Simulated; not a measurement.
# Barriers and T(E) in SiC/Cd, part 2 of 2

Is SiC/Cd a contact for electrons or for holes? The semiconductor is SiC zinc blende(111), undoped, with its far face capped by hydrogen, and the metal is Cd hcp(0001), in direct contact. After relaxation the nearest pair at the metal is Cd–Si at 3.07 Å, at a slant. The common net has a side of 3.097 Å, which strains the semiconductor by +0.0 % and the metal by +2.2 %, against typed lattice constants near PBE's. The first steps treat the bulk crystals alone.

PBE DFT, plane waves, PAW files (the session's first sound run).

So far. Step 5 (The contact's transmission, atomic planes in the …): The semiconductor's channels close between -1.15 and +0.25 eV. In the worse lead the potential repeats within 9.7 meV, which the program lets pass. At one or more of this run's solves the program warned of density in the dipole ramp over its bound, where dipole, forces and levels can be off. Step 6 (T(E) from the semiconductor into the metal, atomic …): The semiconductor's channels close between -1.20 and +0.20 eV.

## (7) The first cell with another functional

This step: LDA DFT, plane waves, PAW files; ballistic transmission by layer matching between semi-infinite leads.

System of this step: SiC/Cd. The cell holds 33 atoms: 10 C, 10 Si, 12 Cd and 1 H. Cell: a = 3.097 Å, b = 3.097 Å, c = 71.963 Å, α = 90.0°, β = 90.0°, γ = 120.0°. Regions: left electrode, 14 atoms (7 C and 7 Si); barrier, 6 atoms (3 C and 3 Si); right electrode, 12 atoms (12 Cd). Vacuum lies along c.

The first cell is run again with another functional of like gap, which tests the alignment more than the gap.

Contents of input.yaml:

```yaml
crystal:
  lattice:
    - [3.097, 0.0, 0.0]
    - [-1.5485, 2.6820806755, 0.0]
    - [0.0, 0.0, 71.9627910231]
  atoms:
    - { symbol: C, position: [0.66666667, 0.33333333, 0.1125581691] }
    - { symbol: Si, position: [0.0, 0.0, 0.1213420048] }
    - { symbol: C, position: [0.0, 0.0, 0.1476967788] }
    - { symbol: Si, position: [0.33333333, 0.66666667, 0.1564806146] }
    - { symbol: C, position: [0.33333333, 0.66666667, 0.1828353886] }
    - { symbol: Si, position: [0.66666667, 0.33333333, 0.1916192243] }
    - { symbol: C, position: [0.66666667, 0.33333333, 0.2179739984] }
    - { symbol: Si, position: [0.0, 0.0, 0.2267578341] }
[... 21 atom lines left out ...]
    - { symbol: Cd, position: [0.0, 0.0, 0.8229398047] }
    - { symbol: Cd, position: [0.33333333, 0.66666667, 0.8628336564] }
    - { symbol: Cd, position: [0.0, 0.0, 0.9027275082] }
    - { symbol: H, position: [0.66666667, 0.33333333, 0.0972724918] }
kpoints:
  mp_grid: { grid: [12, 12, 1] }
scf:
  occupations: { method: fermi_dirac, width: 0.1 }
  max_iter: 150
hamiltonian:
  xc: lda
efield:
  axis: 3
  dipole_correction: true
output:
  transmission:
    kmesh: [18, 18]
    e_range: [-2.5, 2.5]
    de: 0.05
    leads: [[5, 7], [26, 28]]
  dos: { projected: true, e_range: [-6, 5], de: 0.05 }
  write_potential: true
  write_density: true
  volumetric_format: npy
```

On the command line:

```sh
$ dft run input.yaml --threads 4 --pin off --max-ram 16384MiB --backend cpu --events-out ev --progress --plain --runs-dir out
```

The job ended after 5 min (4 threads of Arm Neoverse V1, shared host; peak memory 3.8 GiB).

Numbers from this step:

```
free energy                      : -105949.8658 eV
Fermi energy                     : 8.990 eV
channels of the upper lead       : 0.7932
potential step in the lower lead : 8.5 meV
potential step in the upper lead : 9.4 meV
```

One spin. Transmission, zone mean against energy, zero at the Fermi level:

energy (eV), transmission, zone mean and a bar:
```
   -2.400      0.420 ##############################
   -2.200      0.303 ######################
   -2.000      0.208 ###############
   -1.800      0.152 ###########
   -1.600      0.105 ########
   -1.400      0.072 #####
   -1.200      0.019 #
   -1.000      0.000 
   -0.800      0.000 
   -0.600      0.000 
   -0.400      0.000 
   -0.200      0.000 
    0.000      0.000 
    0.200      0.000 
    0.400      0.008 #
    0.600      0.024 ##
    0.800      0.042 ###
    1.000      0.065 #####
    1.200      0.118 ########
    1.400      0.190 ##############
    1.600      0.227 ################
    1.800      0.271 ###################
    2.000      0.348 #########################
    2.200      0.377 ###########################
    2.400      0.401 #############################
```

One spin. Table of open channels, zone mean by energy, zero at the Fermi level:

```tsv
energy (eV)	lower lead	upper lead
-2.50	1.37	0.707
-2.35	1.32	0.762
-2.25	1.17	0.725
-2.10	0.972	0.790
-1.95	0.75	0.753
-1.80	0.620	0.781
-1.70	0.472	0.799
-1.55	0.398	0.762
-1.40	0.287	0.744
-1.30	0.157	0.744
-1.15	0.0648	0.836
-1.00	0	0.799
-0.90	0	0.744
-0.75	0	0.744
-0.60	0	0.762
-0.45	0	0.651
-0.35	0	0.688
-0.20	0	0.664
-0.05	0	0.682
0.00	0	0.793
0.05	0	0.793
0.20	0	0.867
0.35	0.0278	0.978
0.45	0.0648	0.985
0.60	0.0648	0.966
0.75	0.120	1.11
0.90	0.139	1.08
1.00	0.176	1.08
1.15	0.213	1.10
1.30	0.306	1.13
1.40	0.306	1.17
1.55	0.343	1.17
1.70	0.361	1.17
1.80	0.398	1.30
1.95	0.472	1.20
2.10	0.528	1.18
2.25	0.602	1.29
2.35	0.602	1.29
2.50	0.639	1.38
```

Projected DOS an atom over height of the atomic layer and energy from the Fermi level. Layers: H C Si C Si C Si C Si C Si C Si C Si C Si C Si C Si Cd Cd Cd Cd Cd Cd Cd Cd Cd Cd Cd Cd; projections on atoms miss part of the total, and the computed bands can run out at the top of the range; a column is the mean of 3 neighbouring layers, the last of those left over.

Ten even steps from '_' (0.000 states/eV) to '@' (0.636 states/eV), each cell a mean:
```
==--==========________
====++==++==++________
--==++==++==++________
--------==--==________
::::::::::::--..______
__..::..::..::........
__..........::........
____..__..__....::..::
____________::::::::::
____________::--::::::
____________..::......
____________....::::::
......::......::::::--
--++--++--++--::------
==%%++%%++##++==------
++@@**@@**@@**--======
++@@##@@##@@**--======
++@@##@@##@@##--------
==@@##%%##@@##::------
++##++##**##**::======
==++++**++****------::
**++==++==**++::::::::
```
Columns: height of the atomic layer (Å) from 7.94 to 62.1 (not evenly spaced); rows upwards: energy from the Fermi level (eV) from -6 to 5.

The semiconductor's channels close between -1.15 and +0.25 eV. In the worse lead the potential repeats within 9.4 meV, which the program lets pass. At one or more of this run's solves the program warned of density in the dipole ramp over its bound, where dipole, forces and levels can be off.

## (8) The same cell, other settings

This step: PBE DFT, plane waves, PAW files; ballistic transmission by layer matching between semi-infinite leads; changed: kpoints.mp_grid.grid = [0, 12, 1].

The setting was drawn as a possible misstep, on purpose. Where the input is shown as a difference, that is against the step before, not the twin.

Changes to input.yaml since step 7:

```diff
@@ -40,3 +40,3 @@
 kpoints:
-  mp_grid: { grid: [12, 12, 1] }
+  mp_grid: { grid: [0, 12, 1] }
 scf:
@@ -45,3 +45,3 @@
 hamiltonian:
-  xc: lda
+  xc: pbe
 efield:
```

The job ended after 0.06 s (4 threads; peak memory 0.08 GiB).

The input was rejected at the start.

The program's message: “Error: invalid value for `kpoints.mp_grid.grid`: each dimension must be in 1..=255”

The change that led to it: kpoints.mp_grid.grid = [0, 12, 1].

## (9) Outcome

| Quantity | Value |
| --- | --- |
| valence edge of the semiconductor lead against the Fermi level, 6 planes | -1.15 eV |
| conduction edge of the semiconductor lead against the Fermi level, 6 planes | +0.25 eV |
| valence edge of the semiconductor lead against the Fermi level, 10 planes | -1.20 eV |
| conduction edge of the semiconductor lead against the Fermi level, 10 planes | +0.20 eV |
| valence edge of the semiconductor lead against the Fermi level, LDA | -1.15 eV |
| conduction edge of the semiconductor lead against the Fermi level, LDA | +0.25 eV |

In words: The metal's Fermi level lies in the gap of the semiconductor, 0.25 eV under the first conduction channel and 1.15 eV over the last valence one, as read in the lead, away from the contact; bands can bend on the way there. The edges are read from the typed mesh and energy grid, to 0.05 eV at best. Adding 4 atomic planes to the layer under the metal moves the conduction edge by -0.05 eV, about one grid step or less. LDA moves the edges to -1.15 and +0.25 eV, 1.40 eV apart on the grid against 1.40 eV. The semiconductor is undoped and only a few nanometres thick, with its far face capped by hydrogen. A semilocal functional narrows gaps, and the two barriers add up to the gap, so their sum is too small. No spin-orbit coupling, phonons, disorder or image charges enter; the interfaces are ordered, one cell wide and lattice-matched by strain. Semilocal gaps are too small, which can bring a band edge of the barrier nearer to the Fermi level than it is.

[Logs are printed without paths, hosts, clocks, repeated set-up lines and the standing remarks that a program may print on its own settings, such as how far it seeks lower states.]

[Hosts, paths, dates, database ids (printed as entryN), source tags and the programs' standing remarks are cut or masked in the printed files.]
